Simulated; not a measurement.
# Simulated STM of Ni(210)

Wanted: filled- and empty-state images of Ni(210).

Calculated with an electronic-structure code; plane-wave DFT, PBE-D3(BJ), built-in PAW, in the first sound run; inputs show where later runs differ.

## Step 1: The starting structure

The cell holds 12 atoms: 12 Ni. Cell: a = 3.520 Å, b = 4.311 Å, c = 25.658 Å, α = 90.0°, β = 90.0°, γ = 114.1°. Vacuum lies along c.

## Step 2: Relaxation

The structure is relaxed first, because levels and dipoles at a surface follow the positions of the outer atoms.

The input, input.yaml:

```yaml
crystal:
  lattice:
    - [3.52, 0.0, 0.0]
    - [-1.76, 3.93547964, 0.0]
    - [0.0, 0.0, 25.6580552089]
  atoms:
    - { symbol: Ni, position: [0.1, 0.2, 0.3312799794], spin: 0.7 }
    - { symbol: Ni, position: [0.8, 0.6, 0.3619563467], spin: 0.7 }
    - { symbol: Ni, position: [0.5, 0.0, 0.3926327141], spin: 0.7 }
    - { symbol: Ni, position: [0.2, 0.4, 0.4233090815], spin: 0.7 }
    - { symbol: Ni, position: [0.9, 0.8, 0.4539854489], spin: 0.7 }
    - { symbol: Ni, position: [0.6, 0.2, 0.4846618163], spin: 0.7 }
    - { symbol: Ni, position: [0.3, 0.6, 0.5153381837], spin: 0.7 }
    - { symbol: Ni, position: [0.0, 0.0, 0.5460145511], spin: 0.7 }
    - { symbol: Ni, position: [0.7, 0.4, 0.5766909185], spin: 0.7 }
    - { symbol: Ni, position: [0.4, 0.8, 0.6073672859], spin: 0.7 }
    - { symbol: Ni, position: [0.1, 0.2, 0.6380436533], spin: 0.7 }
    - { symbol: Ni, position: [0.8, 0.6, 0.6687200206], spin: 0.7 }
magnetization:
  spin_polarized: true
kpoints:
  mp_grid: { grid: [9, 7, 1] }
hamiltonian:
  xc: pbe
  dispersion: d3bj
scf:
  occupations: { method: fermi_dirac, width: 0.1 }
  convergence: { dr2_threshold: 1.0e-08 }
efield:
  axis: 3
  dipole_correction: true
  ramp_position: 0.97
  ramp_width: 0.06
relax:
  f_tol: 0.015
  max_steps: 90
  constraints: [{ sites: [0, 1, 2, 3] }]
output:
  write_potential: true
  write_density: true
  volumetric_format: npy
```

Started as:

```sh
dft run input.yaml --threads 4 --pin off --max-ram 12288MiB --backend cpu --events-out ev --progress --plain --runs-dir out
```

Numbers of over 12 decimals in the logs are rounded to 6 here.

Output:

```text
Warning: crystal.symmetry: narrowed to the stabiliser of the k-point mesh — unitary ops 2 → 1; excluded 1 operation that carries a point of the 9×7×1 mesh (shift [0, 0, 0]) off the mesh (the run samples exactly the mesh kpoints.mp_grid names, as under crystal.symmetry.detect: false, and its converged state has the mesh's symmetry, not the crystal's; ε∞, the Born charges and the force constants of a linear response (`dielectric:` by the response, `phonons.method: dfpt`) are averaged over those of the crystal's operations that the state keeps within a tolerance, where `mesh_tensors`, `unaveraged_element` or `gamma_mean_max_change_ev_ang2` stands beside them; [rest of the remark cut]
Engine: dft, aarch64-unknown-linux-gnu
Pseudopotentials: kind: paw
Pseudopotential: Ni, paw, valence charge 18, recommended cutoff 420 eV (normal), Ni.paw
Functional definition: PBE
  parameter kappa = 0.804
  parameter beta = 0.066725
  exchange = pbe_x(kappa = kappa, mu = beta*pi^2/3)
  correlation = pbe_c(beta = beta)
Crystal: 12 atoms, lattice volume = 355.438 Å³
Basis set: ecut = 420 eV, 6877 PW (Γ), exchange–correlation on 48×60×360 points (8 copies of the dense FFT grid, shifted against one another)
Bands: 135, of which v1, the nominal top of the filled ones, is band 108 counted from 1 (107 counted from 0)
Symmetry: 1 space group operations
k-points: 32 of 63 (time reversal used)
Non-local potential: Ni, projectors of the file, l = 0: 3, l = 1: 2, l = 2: 3, l = 3: 1
PAW form: soft (Blöchl's): semilocal exchange-correlation on the pseudo side does not see the compensation charge
PAW one-centre angular grid: Ni, 590 points (default); XC on 64 Gauss nodes
Initial density: superposition of atomic densities (neutral atoms: chi_scale 0, normalization atom)
Starting moments: Σ|m| = 8.4 μB on 12 of 12 sites
Initial wavefunctions: pseudopotential atomic-orbital guess
Functional: x = pbe(κ = 0.804, μ = 0.219515), c = pbe(β = 0.066725)
SCF iter   1: F=—  HF=-70065.647559 eV  |F-HF|=—  |Δ(HF+E_count)|=         —  Δρ=2.80e-2 (↑1.62e-2 ↓2.80e-2)  dr2=1.37e1  dr2_m=8.13e-1  M=8.975 μB ∫|m|=9.371 μB  β_m=1.00  ethr=3.10e-3  p=0.000 e·Å  D=1.22e-14 V/Å  ΔV_dip=-0.00 eV  dr2_dipole=4.63e-8  V_vac-E_F(+/−)=7.17/7.17 eV  ⟨swp⟩=9.0  Hψ=41292  notcnv=0  defer=516
Mixer restart at iter 1: flushing history
efield: sawtooth ramp at fractional position 0.9700 (set: `efield.ramp_position`, or a place that a band, a saddle search or an elastic batch's reference lends), width 0.0600; the density the first Hamiltonian is built on has a dipole p = 0.000 e·Å; the dipole correction subtracts the counter field D = 1.22e-14 V/Å, which shifts the + side's vacuum level by -0.00 eV against the − side's; the planar-averaged density in the ramp window peaks in size at 4.4e-6 e/Å³
preconditioner: auto → LDOS  [metal: Δε(μ)=0.000 eV  Ē_g=7.148 eV  σ=0.100 eV  W_gap=0.00  n_scr=102 (ndim 8)  ℏωp=21.6 eV  f_vac=0.567  D(μ)=24.85/eV (n_scr^D=264)]
spin=Collinear: LDOS preconditioning applied to the charge; magnetization (m = ρ↑ − ρ↓) channel mixes plain (no charge-response kernel on spin).
SCF iter   2: F=—  HF=-70066.886521 eV  |F-HF|=—  |Δ(HF+E_count)|=    1.24e0  Δρ=1.58e-2 (↑1.58e-2 ↓1.31e-2)  dr2=3.12e0  dr2_m=1.59e-2  M=8.800 μB ∫|m|=9.604 μB  β_m=0.32  ethr=3.10e-3  p=-0.000 e·Å  D=-8.55e-5 V/Å  ΔV_dip=0.00 eV  dr2_dipole=1.97e-6  V_vac-E_F(+/−)=5.97/5.96 eV  ⟨swp⟩=2.2  Hψ=14378  notcnv=0  defer=718
density mixer auto → msr1: a metal under ldos (density of states about μ 3.94 of a free-electron gas's, 102 screened modes)
SCF iter   3: F=—  HF=-70071.215521 eV  |F-HF|=—  |Δ(HF+E_count)|=    4.33e0  Δρ=6.47e-3 (↑6.47e-3 ↓5.72e-3)  dr2=6.62e-1  dr2_m=1.01e-2  M=8.791 μB ∫|m|=9.645 μB  β_m=0.45  ethr=1.44e-3  p=-0.000 e·Å  D=-3.39e-5 V/Å  ΔV_dip=0.00 eV  dr2_dipole=4.87e-6  V_vac-E_F(+/−)=5.41/5.41 eV  ⟨swp⟩=2.6  Hψ=14070  notcnv=0  defer=757
SCF iter   4: F=—  HF=-70075.629126 eV  |F-HF|=—  |Δ(HF+E_count)|=    4.41e0  Δρ=6.45e-3 (↑5.32e-3 ↓6.45e-3)  dr2=3.24e-1  dr2_m=5.16e-3  M=8.620 μB ∫|m|=9.645 μB  β_m=0.73  ethr=3.07e-4  p=0.000 e·Å  D=7.37e-5 V/Å  ΔV_dip=-0.00 eV  dr2_dipole=3.65e-6  V_vac-E_F(+/−)=4.72/4.72 eV  ⟨swp⟩=2.3  Hψ=13594  notcnv=0  defer=758
SCF iter   5: F=—  HF=-70076.946688 eV  |F-HF|=—  |Δ(HF+E_count)|=    1.32e0  Δρ=4.24e-3 (↑2.29e-3 ↓4.24e-3)  dr2=1.22e-1  dr2_m=5.55e-3  M=8.372 μB ∫|m|=9.469 μB  β_m=0.69  ethr=1.50e-4  p=-0.000 e·Å  D=-1.09e-4 V/Å  ΔV_dip=0.00 eV  dr2_dipole=2.17e-5  V_vac-E_F(+/−)=4.52/4.52 eV  ⟨swp⟩=2.3  Hψ=16258  notcnv=0  defer=760
SCF iter   6: F=—  HF=-70076.949231 eV  |F-HF|=—  |Δ(HF+E_count)|=         —  Δρ=3.09e-3 (↑1.11e-3 ↓3.09e-3)  dr2=3.46e-2  dr2_m=1.28e-2  M=8.175 μB ∫|m|=9.254 μB  β_m=0.69  ethr=5.64e-5  p=0.000 e·Å  D=7.14e-5 V/Å  ΔV_dip=-0.00 eV  dr2_dipole=7.47e-6  V_vac-E_F(+/−)=4.50/4.50 eV  ⟨swp⟩=2.0  Hψ=13752  notcnv=0  defer=779
SCF iter   7: F=—  HF=-70076.945455 eV  |F-HF|=—  |Δ(HF+E_count)|=   3.78e-3  Δρ=1.59e-3 (↑7.86e-4 ↓1.59e-3)  dr2=9.57e-3  dr2_m=1.57e-3  M=8.184 μB ∫|m|=9.258 μB  β_m=0.76  ethr=1.60e-5  p=-0.000 e·Å  D=-6.87e-5 V/Å  ΔV_dip=0.00 eV  dr2_dipole=1.11e-5  V_vac-E_F(+/−)=4.44/4.44 eV  ⟨swp⟩=2.2  Hψ=11809  notcnv=0  defer=778
SCF iter   8: F=—  HF=-70076.944832 eV  |F-HF|=—  |Δ(HF+E_count)|=   6.23e-4  Δρ=6.50e-4 (↑4.99e-4 ↓6.50e-4)  dr2=3.46e-3  dr2_m=8.77e-5  M=8.180 μB ∫|m|=9.246 μB  β_m=0.65  ethr=4.43e-6  p=0.000 e·Å  D=1.85e-4 V/Å  ΔV_dip=-0.00 eV  dr2_dipole=1.71e-4  V_vac-E_F(+/−)=4.43/4.43 eV  ⟨swp⟩=2.0  Hψ=12849  notcnv=0  defer=778
SCF iter   9: F=—  HF=-70076.944568 eV  |F-HF|=—  |Δ(HF+E_count)|=   2.64e-4  Δρ=2.98e-4 (↑2.77e-4 ↓2.98e-4)  dr2=7.53e-4  dr2_m=5.11e-5  M=8.175 μB ∫|m|=9.242 μB  β_m=0.56  ethr=1.60e-6  p=-0.000 e·Å  D=-7.83e-5 V/Å  ΔV_dip=0.00 eV  dr2_dipole=5.66e-5  V_vac-E_F(+/−)=4.42/4.42 eV  ⟨swp⟩=2.4  Hψ=15703  notcnv=0  defer=778
SCF iter  10: F=—  HF=-70076.944409 eV  |F-HF|=—  |Δ(HF+E_count)|=   1.59e-4  Δρ=1.04e-4 (↑7.71e-5 ↓1.04e-4)  dr2=2.29e-5  dr2_m=2.32e-5  M=8.173 μB ∫|m|=9.241 μB  β_m=0.76  ethr=3.48e-7  p=-0.000 e·Å  D=-8.81e-7 V/Å  ΔV_dip=0.00 eV  dr2_dipole=2.72e-6  V_vac-E_F(+/−)=4.41/4.41 eV  ⟨swp⟩=2.5  Hψ=14355  notcnv=0  defer=778
SCF iter  11: F=—  HF=-70076.944434 eV  |F-HF|=—  |Δ(HF+E_count)|=   2.49e-5  Δρ=7.20e-5 (↑6.08e-5 ↓7.20e-5)  dr2=4.46e-5  dr2_m=1.85e-6  M=8.173 μB ∫|m|=9.243 μB  β_m=0.64  ethr=1.06e-8  p=0.000 e·Å  D=1.42e-6 V/Å  ΔV_dip=-0.00 eV  dr2_dipole=1.91e-7  V_vac-E_F(+/−)=4.41/4.41 eV  ⟨swp⟩=2.2  Hψ=16226  notcnv=0  defer=777
[...]
SCF iter   6: F=—  HF=-70077.037527 eV  |F-HF|=—  |Δ(HF+E_count)|=   1.11e-6  Δρ=7.94e-6 (↑6.80e-6 ↓7.94e-6)  dr2=4.18e-7  dr2_m=6.97e-8  M=8.113 μB ∫|m|=9.152 μB  β_m=0.61  ethr=1.88e-10  p=-0.006 e·Å  D=-3.24e-3 V/Å  ΔV_dip=0.08 eV  dr2_dipole=1.09e-8  V_vac-E_F(+/−)=4.49/4.40 eV  ⟨swp⟩=3.3  Hψ=18727  notcnv=0  defer=789
SCF iter   7: F=—  HF=-70077.037527 eV  |F-HF|=—  |Δ(HF+E_count)|=   2.50e-8  Δρ=4.18e-6 (↑3.34e-6 ↓4.18e-6)  dr2=8.86e-8  dr2_m=2.08e-8  M=8.113 μB ∫|m|=9.152 μB  β_m=0.58  ethr=1.88e-10  p=-0.006 e·Å  D=-3.25e-3 V/Å  ΔV_dip=0.08 eV  dr2_dipole=8.09e-10  V_vac-E_F(+/−)=4.49/4.40 eV  ⟨swp⟩=2.0  Hψ=12973  notcnv=0  defer=789
SCF iter   8: F=—  HF=-70077.037527 eV  |F-HF|=—  |Δ(HF+E_count)|=   4.39e-8  Δρ=1.80e-6 (↑1.79e-6 ↓1.80e-6)  dr2=1.91e-8  dr2_m=6.24e-9  M=8.113 μB ∫|m|=9.152 μB  β_m=0.60  ethr=4.10e-11  p=-0.006 e·Å  D=-3.25e-3 V/Å  ΔV_dip=0.08 eV  dr2_dipole=1.81e-10  V_vac-E_F(+/−)=4.49/4.40 eV  ⟨swp⟩=2.0  Hψ=13453  notcnv=0  defer=789
SCF iter   9: F=—  HF=-70077.037527 eV  |F-HF|=—  |Δ(HF+E_count)|=   2.43e-8  Δρ=1.17e-6 (↑1.17e-6 ↓9.06e-7)  dr2=1.14e-8  dr2_m=1.63e-9  M=8.113 μB ∫|m|=9.151 μB  β_m=0.57  ethr=8.86e-12  p=-0.006 e·Å  D=-3.25e-3 V/Å  ΔV_dip=0.08 eV  dr2_dipole=3.56e-9  V_vac-E_F(+/−)=4.49/4.40 eV  ⟨swp⟩=2.6  Hψ=16702  notcnv=0  defer=789
SCF iter  10: F=—  HF=-70077.037527 eV  |F-HF|=—  |Δ(HF+E_count)|=   2.88e-9  Δρ=9.13e-7 (↑3.23e-7 ↓9.13e-7)  dr2=2.20e-9  dr2_m=6.19e-10  M=8.113 μB ∫|m|=9.151 μB  β_m=0.53  ethr=5.26e-12  p=-0.006 e·Å  D=-3.25e-3 V/Å  ΔV_dip=0.08 eV  dr2_dipole=1.19e-12  V_vac-E_F(+/−)=4.49/4.40 eV  ⟨swp⟩=2.0  Hψ=12432  notcnv=0  defer=789
SCF iter  11: F=-70077.037527 eV  HF=-70077.037527 eV  |F-HF|=5.81e-9  |Δ(HF+E_count)|=   2.88e-9  Δρ=7.92e-7 (↑2.35e-7 ↓7.92e-7)  dr2=5.90e-9  dr2_m=3.80e-10  M=8.113 μB ∫|m|=9.151 μB  ethr=1.02e-12  p=-0.006 e·Å  D=-3.25e-3 V/Å  ΔV_dip=0.08 eV  dr2_dipole=1.46e-9  V_vac-E_F(+/−)=4.49/4.40 eV  ⟨swp⟩=5.5  Hψ=54770  notcnv=0
WARN: dispersion: an atom stands within reach of a switch of its C6 between two reference coordination numbers of its element: through that C6 alone, e_disp changes by 0.025 eV or more while the distances to its neighbours run over a stretch of 0.05 Å that contains this geometry (sites counted from 0 in the run's list of atoms or, in a supercell that it derives, in that cell's: here a list of 12) — site 0 (Ni): coordination number 4.466 (about 4.04 to 4.89 with every neighbour 0.05 Å farther or nearer), switch near 4.043 between the references 6.292 (weight 0.98) and 1.794 (weight 0.00), e_disp changing by some 0.03 eV. [rest of the remark cut]
SCF 5 converged in 11 iterations: F = -70077.037527 eV  dr2 = 5.90e-9
relax step   5: F+E_penalty+E_count = -70077.03752677 eV  Δ(F+E_penalty+E_count) = -1.454e-4 eV  max|allowed force component| = 2.957e-3 eV/Å  Δτ_max = 0.0059 Å  (11 SCF iters, accepted)
NSCF: frozen V_eff on 32 k-points
the band table was solved once a step of the walk had ended and its energy, with any forces and stress, was formed, with the checks that follow a solve (43855 applications of the Hamiltonian). They found nothing against the state; the energy, forces and stress were not computed again (output.eigenvalues in the input reference)
WARN: The output density's exchange-correlation potential varies sharply where the density is thin. Do not read a vacuum level from v_tot or v_xc, or from such a field of the output density. On a cell that repeats whose density bears no net charge and no dipole along the vacuum's axis use v_es (v_loc + v_h of the components); under efield.dipole_correction with no amplitude use v_es + v_field, which holds any externa [...]
SCF converged after 11 iterations
Magnetization: 8.1129 μB (112.0565 up, 103.9435 down)
Absolute magnetization: 9.1601 μB (∫|ρ↑−ρ↓|, with the PAW one-centre terms)
Spin contamination: 0.1008 ħ² per cell (⟨S²⟩ above its minimum at these occupations)
Per-site moments (μB) at R_I (Å): [(0.830272, 1.026719), (0.742666, 1.019276), (0.660685, 1.015763), (0.684514, 1.009041), (0.688825, 1.007381), (0.666636, 1.007082), (0.671473, 1.009041), (0.686926, 1.007381), (0.679530, 0.974890), (0.662236, 0.986950), (0.736824, 1.011583), (0.813828, 0.974890)]
Free energy (F): -70077.037527 eV
Harris-Foulkes:  -70077.037527 eV  (|F-HF|=5.81e-9)
Internal energy: -70076.354307 eV  (E = F + TS)
E sigma→0 (E₀):  -70076.695917 eV
Entropy (-TS):   -0.683220 eV (-56.935 meV/atom)
Fermi energy:    3.902459 eV
Dipole field:    D = -0.003287 V/Å  (p = -0.006457 e·Å, saw-weighted, corrected)
Work function:   Φ+ = 4.4886 eV   Φ− = 4.4043 eV
Levels:          The Fermi level and band energies are counted from a zero that moves with the ramp; work functions are not
--- Per-component energies (eV) ---
  E_band       = -6465.700051
  E_kinetic    = 3381.585173
  E_local      = -573458.250336  (includes V_loc(G=0)·N_el)
  E_nonlocal   = 7645.943424
  E_hartree    = 281797.625919
  E_xc         = -1009.558667
  E_vxc        = -1301.069531  (∫ρ·V_xc dr)
  E_paw        = -19571.287397  (= ΣΔE_a)
  E_vpaw       = -6329.142555  (= ΣTr[D̂ρ^β])
  E_aug_tail   = 0.006516  (compensation charges beyond the density's cutoff)
  E_efield     = 0.000011  (sawtooth field / dipole correction)
  E_vefield    = -0.038017  (∫n·V_field dr)
  E_ewald      = 231141.887910
  E_disp       = -4.306860  (pairwise vdW)
  E_smearing   = -0.683220  (= −TS)
  E_closure    = -0.000000  (closes the sum)
  Σ components = -70077.037527   (vs F -70077.037527, Δ=0.00e0)
--- Forces (eV/Å), atoms counted from 1 ---
  atom   1  Ni    -0.00032912     0.03595673     0.88456655
  atom   2  Ni     0.00034973    -0.05812170     0.01697811
  atom   3  Ni     0.00093500    -0.02256858    -0.52224855
  atom   4  Ni    -0.00095574     0.04558861    -0.37851600
  atom   5  Ni    -0.00001402    -0.00100672    -0.00059213
  atom   6  Ni     0.00001728     0.00158364     0.00200990
  atom   7  Ni    -0.00000035    -0.00185002    -0.00295663
  atom   8  Ni    -0.00000605     0.00083770     0.00016352
  atom   9  Ni    -0.00001637    -0.00185084    -0.00111577
  atom  10  Ni     0.00002240     0.00231278    -0.00023243
  atom  11  Ni     0.00001110     0.00027239     0.00189375
  atom  12  Ni    -0.00001389    -0.00115471     0.00009128
  max |Σ_I F_I| component: 4.16e-5 eV/Å
--- Band table (eV; the first three rows and the last of 64) ---
  k-point 0 ↑: bands = [... 104 lower, 3.1549, 3.1901, 3.2826, 3.3143, 3.3451, 3.3689, 3.4306, 3.4764, ... 23 higher]
  k-point 1 ↑: bands = [... 104 lower, 3.1224, 3.2069, 3.2608, 3.3248, 3.3539, 3.3783, 3.4315, 3.4718, ... 23 higher]
  k-point 2 ↑: bands = [... 104 lower, 3.1720, 3.1884, 3.2245, 3.2410, 3.3558, 3.4281, 3.4585, 3.5550, ... 23 higher]
  k-point 31 ↓: bands = [... 104 lower, 3.8376, 3.9255, 4.0055, 4.0304, 4.0722, 4.2249, 4.2995, 4.7479, ... 23 higher]
--- Relaxed structure (5 steps of the walk, 5 accepted, 0 SCFs on fresh bases) ---
  F+E_penalty+E_count = -70077.03752677 eV   max|allowed force component| = 2.957e-3 eV/Å
  atoms:
    - { symbol: Ni, position: [0.1, 0.2, 0.3312799794] }
    - { symbol: Ni, position: [0.8, 0.6, 0.361956] }
    - { symbol: Ni, position: [0.5, 0.0, 0.3926327141] }
    - { symbol: Ni, position: [0.2, 0.4, 0.4233090815] }
    - { symbol: Ni, position: [0.901120, 0.802386, 0.453120] }
    - { symbol: Ni, position: [0.601169, 0.202456, 0.483442] }
    - { symbol: Ni, position: [0.301231, 0.602771, 0.513430] }
    - { symbol: Ni, position: [0.00054069, 0.00135775, 0.543275] }
    - { symbol: Ni, position: [0.701613, 0.403646, 0.573451] }
    - { symbol: Ni, position: [0.405766, 0.812043, 0.605350] }
    - { symbol: Ni, position: [0.104235, 0.208952, 0.633570] }
    - { symbol: Ni, position: [0.803211, 0.606862, 0.660127] }
```

Run time: 13 min. Hardware: 4 threads of Arm Neoverse V2, shared host; peak memory 2.7 GiB; 50 min of CPU time.

Step by step:

| step | energy less that of the first step (eV) | largest force component (eV/Å) |
| --- | --- | --- |
| 1 | 0.0000 | 0.8913 |
| 2 | -0.0603 | 0.5451 |
| 3 | -0.0923 | 0.0865 |
| 4 | -0.0930 | 0.0288 |
| 5 | -0.0931 | 0.0030 |

The atoms that moved most (Å):

| atom | dx | dy | dz | length |
| --- | --- | --- | --- | --- |
| Ni12 | -0.001 | 0.027 | -0.220 | 0.222 |
| Ni11 | -0.001 | 0.035 | -0.115 | 0.120 |
| Ni9 | -0.001 | 0.014 | -0.083 | 0.084 |
| Ni8 | 0.000 | 0.005 | -0.070 | 0.071 |
| Ni10 | -0.001 | 0.047 | -0.052 | 0.070 |
| Ni7 | -0.001 | 0.011 | -0.049 | 0.050 |
| Ni6 | 0.000 | 0.010 | -0.031 | 0.033 |
| Ni5 | 0.000 | 0.009 | -0.022 | 0.024 |

This step gave:

```
energy at zero smearing        : -70076.6959 eV
total moment                   : 8.113 μB
work function, upper face      : 4.489 eV
work function, lower face      : 4.404 eV
dipole along the normal        : -0.006457 e·Å
step between the vacuum levels : 0.08434 eV
```

Site moment by atom:

| atom | site moment (μB) |
| --- | --- |
| Ni1 | 0.830 |
| Ni2 | 0.743 |
| Ni3 | 0.661 |
| Ni4 | 0.685 |
| Ni5 | 0.689 |
| Ni6 | 0.667 |
| Ni7 | 0.671 |
| Ni8 | 0.687 |
| Ni9 | 0.680 |
| Ni10 | 0.662 |
| Ni11 | 0.737 |
| Ni12 | 0.814 |

The relaxation took 5 steps and lowered the energy by 0.093 eV; the largest force on the free atoms ends at 0.0030 eV/Å.

The work function of the upper face is 4.49 eV.

[end of part 1 of 3]

[Logs are printed without paths, hosts, clocks, repeated set-up lines and the standing remarks that a program may print on its own settings, such as how far it seeks lower states.]

[Hosts, paths, dates, database ids (printed as entryN), source tags and the programs' standing remarks are cut or masked in the printed files.]
